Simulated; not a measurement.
# Simulated STM of Ag(110)-(1x2)-C, longbridge site, part 4 of 4

Aim: Tersoff-Hamann images and vacuum spectra of Ag(110)-(1x2)-C, longbridge site.

Plane-wave DFT, PBE, built-in PAW (the session's first sound run).

So far, work function, upper face (eV): step 2 (relaxing the slab, PBE) 4.87; step 3 (band densities for the images, PBE) 4.88; step 4 (another functional: hamiltonian.xc = "lda") 5.29; step 5 (another functional: hamiltonian.xc = "rpbe") 4.69.

## 6. Varying the input

This step: plane-wave DFT, PBE, built-in PAW; Tersoff-Hamann images.

A run with a changed input: it repeats the earlier run that gave the images with kpoints.mp_grid.grid from [8, 20, 1] to [2, 5, 1]; its output block differs too.

Input file input.yaml:

```yaml
crystal:
  lattice:
    - [8.18, 0.0, 0.0]
    - [0.0, 2.8920667351, 0.0]
    - [0.0, 0.0, 23.7314660411]
  atoms:
    - { symbol: Ag, position: [0.0, 0.0, 0.3581742479] }
    - { symbol: Ag, position: [0.5, 0.0, 0.3581742479] }
    - { symbol: Ag, position: [0.25, 0.5, 0.4191074142] }
    - { symbol: Ag, position: [0.75, 0.5, 0.4191074142] }
    - { symbol: Ag, position: [-0.00484064, 0.0, 0.4828186577] }
    - { symbol: Ag, position: [0.50484064, 0.0, 0.4828186577] }
    - { symbol: Ag, position: [0.25, 0.5, 0.5436584037] }
    - { symbol: Ag, position: [0.75, 0.5, 0.5505360707] }
    - { symbol: Ag, position: [-0.0090830129, 0.0, 0.6147833125] }
    - { symbol: Ag, position: [0.5090830129, 0.0, 0.6147833125] }
    - { symbol: C, position: [0.25, 0.0, 0.6144085014] }
kpoints:
  mp_grid: { grid: [2, 5, 1] }
hamiltonian:
  xc: pbe
scf:
  occupations: { method: fermi_dirac, width: 0.05 }
  convergence: { dr2_threshold: 1.0e-09 }
  n_extra_bands: 23
efield:
  axis: 3
  dipole_correction: true
  ramp_position: 0.97
  ramp_width: 0.06
output:
  band_densities: [{ e_range: [-0.5, 0] }, { e_range: [0, 0.5] }]
  write_potential: true
  write_density: true
  volumetric_format: npy
```

Started as:

```
> dft run input.yaml --threads 4 --pin off --max-ram 6144MiB --backend cpu --events-out ev --progress --plain --runs-dir out
```

Numbers of over 12 decimals in the logs are rounded to 6 here.

The log of the run:

```text
[...]
Crystal: 11 atoms, lattice volume = 561.418 Å³
Basis set: ecut = 420 eV, 10953 PW (Γ)
Bands: 120, of which v1, the nominal top of the filled ones, is band 97 counted from 1 (96 counted from 0)
Symmetry: 4 space group operations
[...]
k-points: 6 of 10
[...]
SCF iter   1: F=—  HF=-76149.623271 eV  |F-HF|=—  |Δ(HF+E_count)|=         —  Δρ=2.59e-3  dr2=1.83e-1  ethr=1.77e-3  p=-0.095 e·Å  D=-3.05e-2 V/Å  ΔV_dip=0.72 eV  dr2_dipole=5.00e-2  V_vac-E_F(+/−)=4.84/4.12 eV  ⟨swp⟩=7.0  Hψ=2907  notcnv=0  defer=55
[...]
SCF iter  13: F=-76149.623778 eV  HF=-76149.623778 eV  |F-HF|=9.60e-10  |Δ(HF+E_count)|=   1.16e-9  Δρ=1.43e-7  dr2=1.93e-10  ethr=1.00e-12  p=-0.076 e·Å  D=-2.43e-2 V/Å  ΔV_dip=0.58 eV  dr2_dipole=3.58e-11  V_vac-E_F(+/−)=4.87/4.29 eV  ⟨swp⟩=15.7  Hψ=2742  notcnv=0
SCF 1 converged in 13 iterations: F = -76149.623778 eV  dr2 = 1.93e-10
[...]
SCF converged after 13 iterations
Free energy (F): -76149.623778 eV
[...]
Internal energy: -76149.576041 eV  (E = F + TS)
E sigma→0 (E₀):  -76149.599910 eV
Entropy (-TS):   -0.047737 eV (-4.340 meV/atom)
Fermi energy:    2.246208 eV
Dipole field:    D = -0.024350 V/Å  (p = -0.075547 e·Å, saw-weighted, corrected)
Work function:   Φ+ = 4.8720 eV   Φ− = 4.2941 eV
[...]
--- Band table (eV; the first three rows and the last of 6) ---
  k-point 0: bands = [... 93 lower, -0.5012, -0.2471, -0.1645, 0.6367, 1.4436, 1.9819, 2.3274, 3.5964, ... 19 higher]
  k-point 1: bands = [... 93 lower, -0.1449, 0.5552, 0.9628, 1.4786, 1.9641, 3.0216, 3.3783, 3.4242, ... 19 higher]
  k-point 2: bands = [... 93 lower, 1.7112, 1.7558, 2.1425, 2.7199, 3.4305, 3.5977, 4.5105, 4.6225, ... 19 higher]
  k-point 5: bands = [... 93 lower, 1.2013, 1.8176, 2.3410, 2.7025, 3.7001, 4.2253, 4.6307, 4.9172, ... 19 higher]
--- Band densities, each state counted as filled ---
  window                                       electrons  max residual (eV)  cut levels
  e_range: [-0.5, 0]                            2.000000             2.5e-6           0
  e_range: [0, 0.5]                             2.600000             1.6e-5           0
```

The job ended after 11 s (4 threads of Intel Xeon Platinum 8375C at 2.90GHz (Ice Lake), shared host; peak memory 1.6 GiB).

```
                                      quantity  this run  earlier run  difference
                work function, upper face (eV)     4.872        4.880     -0.0082
                work function, lower face (eV)     4.294        4.310      -0.016
                 dipole along the normal (e·Å)  -0.07555     -0.07458     -9.6e-4
                decay constant at -0.5 V (Å⁻¹)     1.210        1.215     -0.0048
corrugation at -0.5 V, setpoint from 3.5 Å (Å)    0.3487       0.3192       0.030
                decay constant at +0.5 V (Å⁻¹)     1.241        1.216       0.025
corrugation at +0.5 V, setpoint from 3.5 Å (Å)    0.4156       0.4582      -0.043
```

What moves beyond 0.01 in its unit (for the dipole 0.5 % and 5e-5 e·Å, for corrugations under 0.1 Å a tenth of their size): corrugation at +0.5 V, setpoint from 3.5 Å (-0.0426 Å), corrugation at -0.5 V, setpoint from 3.5 Å (+0.0296 Å), dipole along the normal (-0.000963 e·Å), decay constant at +0.5 V (+0.0249 Å⁻¹) and work function, lower face (-0.0156 eV).

The change shows in the results, which are not taken further.

## 7. A changed input

Another changed input: it repeats the earlier run that gave the images with kpoints.mp_grid.grid from [8, 20, 1] to [6, 16, 1]; its output block differs too.

input.yaml, as its differences from that of step 6:

```diff
@@ -18,3 +18,3 @@
 kpoints:
-  mp_grid: { grid: [2, 5, 1] }
+  mp_grid: { grid: [6, 16, 1] }
 hamiltonian:
```

The log of the run:

```text
[...]
Crystal: 11 atoms, lattice volume = 561.418 Å³
Basis set: ecut = 420 eV, 10953 PW (Γ)
Bands: 120, of which v1, the nominal top of the filled ones, is band 97 counted from 1 (96 counted from 0)
Symmetry: 4 space group operations
[...]
k-points: 36 of 96
[...]
SCF iter   1: F=—  HF=-76149.564052 eV  |F-HF|=—  |Δ(HF+E_count)|=         —  Δρ=2.62e-3  dr2=1.25e-1  ethr=1.77e-3  p=-0.095 e·Å  D=-3.05e-2 V/Å  ΔV_dip=0.72 eV  dr2_dipole=3.16e-2  V_vac-E_F(+/−)=4.83/4.10 eV  ⟨swp⟩=7.1  Hψ=17652  notcnv=0  defer=304
[...]
SCF iter  10: F=-76149.565282 eV  HF=-76149.565282 eV  |F-HF|=2.26e-9  |Δ(HF+E_count)|=   6.97e-9  Δρ=2.62e-7  dr2=3.74e-10  ethr=1.00e-12  p=-0.074 e·Å  D=-2.40e-2 V/Å  ΔV_dip=0.57 eV  dr2_dipole=9.79e-13  V_vac-E_F(+/−)=4.89/4.32 eV  ⟨swp⟩=16.8  Hψ=18951  notcnv=0
SCF 1 converged in 10 iterations: F = -76149.565282 eV  dr2 = 3.74e-10
[...]
SCF converged after 10 iterations
Free energy (F): -76149.565282 eV
[...]
Internal energy: -76149.535158 eV  (E = F + TS)
E sigma→0 (E₀):  -76149.550220 eV
Entropy (-TS):   -0.030125 eV (-2.739 meV/atom)
Fermi energy:    2.248881 eV
Dipole field:    D = -0.024007 V/Å  (p = -0.074483 e·Å, saw-weighted, corrected)
Work function:   Φ+ = 4.8905 eV   Φ− = 4.3208 eV
[...]
--- Band table (eV; the first three rows and the last of 36) ---
  k-point 0: bands = [... 93 lower, -0.5437, -0.2760, -0.1951, 0.5945, 1.4573, 1.9505, 2.3040, 3.5920, ... 19 higher]
  k-point 1: bands = [... 93 lower, -0.5857, -0.1293, 0.0395, 0.6877, 1.5241, 2.1264, 2.3853, 3.6729, ... 19 higher]
  k-point 2: bands = [... 93 lower, -0.5129, 0.1428, 0.4255, 0.9502, 1.7020, 2.5830, 2.6057, 3.8691, ... 19 higher]
  k-point 35: bands = [... 93 lower, 2.4409, 2.4801, 2.7165, 2.7183, 3.4216, 3.8157, 3.8816, 4.6450, ... 19 higher]
--- Band densities, each state counted as filled ---
  window                                       electrons  max residual (eV)  cut levels
  e_range: [-0.5, 0]                            2.458333             5.0e-6           0
  e_range: [0, 0.5]                             1.791667             3.1e-5           0
```

It took 59 s on 4 threads; peak memory 3.3 GiB; 3.8 min of CPU time.

```
                                      quantity  this run  earlier run  difference
                work function, upper face (eV)     4.891        4.880       0.010
                work function, lower face (eV)     4.321        4.310       0.011
                 dipole along the normal (e·Å)  -0.07448     -0.07458      1.0e-4
                decay constant at -0.5 V (Å⁻¹)     1.208        1.215     -0.0062
corrugation at -0.5 V, setpoint from 3.5 Å (Å)    0.3142       0.3192     -0.0050
                decay constant at +0.5 V (Å⁻¹)     1.220        1.216      0.0039
corrugation at +0.5 V, setpoint from 3.5 Å (Å)    0.4769       0.4582       0.019
```

What moves beyond 0.01 in its unit (for the dipole 0.5 % and 5e-5 e·Å, for corrugations under 0.1 Å a tenth of their size): corrugation at +0.5 V, setpoint from 3.5 Å (+0.0187 Å), work function, lower face (+0.0111 eV) and work function, upper face (+0.0103 eV).

The change shows in the results, which are not taken further.

## 8. Outcome

```yaml
work_function: 4.88 eV
filled_states_sample_bias_minus_0p1_v_setpoint_the_mean_density_at_3p5_a: corrugation 0.38 Å, highest over Ag
filled_states_sample_bias_minus_0p5_v_setpoint_the_mean_density_at_3p5_a: corrugation 0.32 Å, highest over C
filled_states_sample_bias_minus_1_v_setpoint_the_mean_density_at_3p5_a: corrugation 0.28 Å, highest 0.8 Å off the nearest upper atom (Ag)
empty_states_sample_bias_plus_0p1_v_setpoint_the_mean_density_at_3p5_a: corrugation 0.52 Å, highest over Ag
empty_states_sample_bias_plus_0p5_v_setpoint_the_mean_density_at_3p5_a: corrugation 0.46 Å, highest over Ag
empty_states_sample_bias_plus_1_v_setpoint_the_mean_density_at_3p5_a: corrugation 0.35 Å, highest over Ag
```

The bright spots lie over Ag or, by bias and height, over C or, by bias and height, over a point to the side of Ag in the filled states and over Ag in the empty states, with corrugations from 0.28 to 0.52 Å. Between 3 and 5 Å the density falls as exp(−2κz) with κ from 1.17 to 1.29 Å⁻¹, so the current drops by a factor of 10 to 13 per ångström. Windows of 0.1 eV or less hold few states of the mesh, so their images are sensitive to sampling. The Tersoff-Hamann model takes an s-wave tip and leaves out forces between tip and sample. The in-plane cell was held at the value typed in, not relaxed. Spin-orbit coupling is left out, which matters for the bands of elements this heavy.

[Logs are printed without paths, hosts, clocks, repeated set-up lines and the standing remarks that a program may print on its own settings, such as how far it seeks lower states.]

[Hosts, paths, dates, database ids (printed as entryN), source tags and the programs' standing remarks are cut or masked in the printed files.]
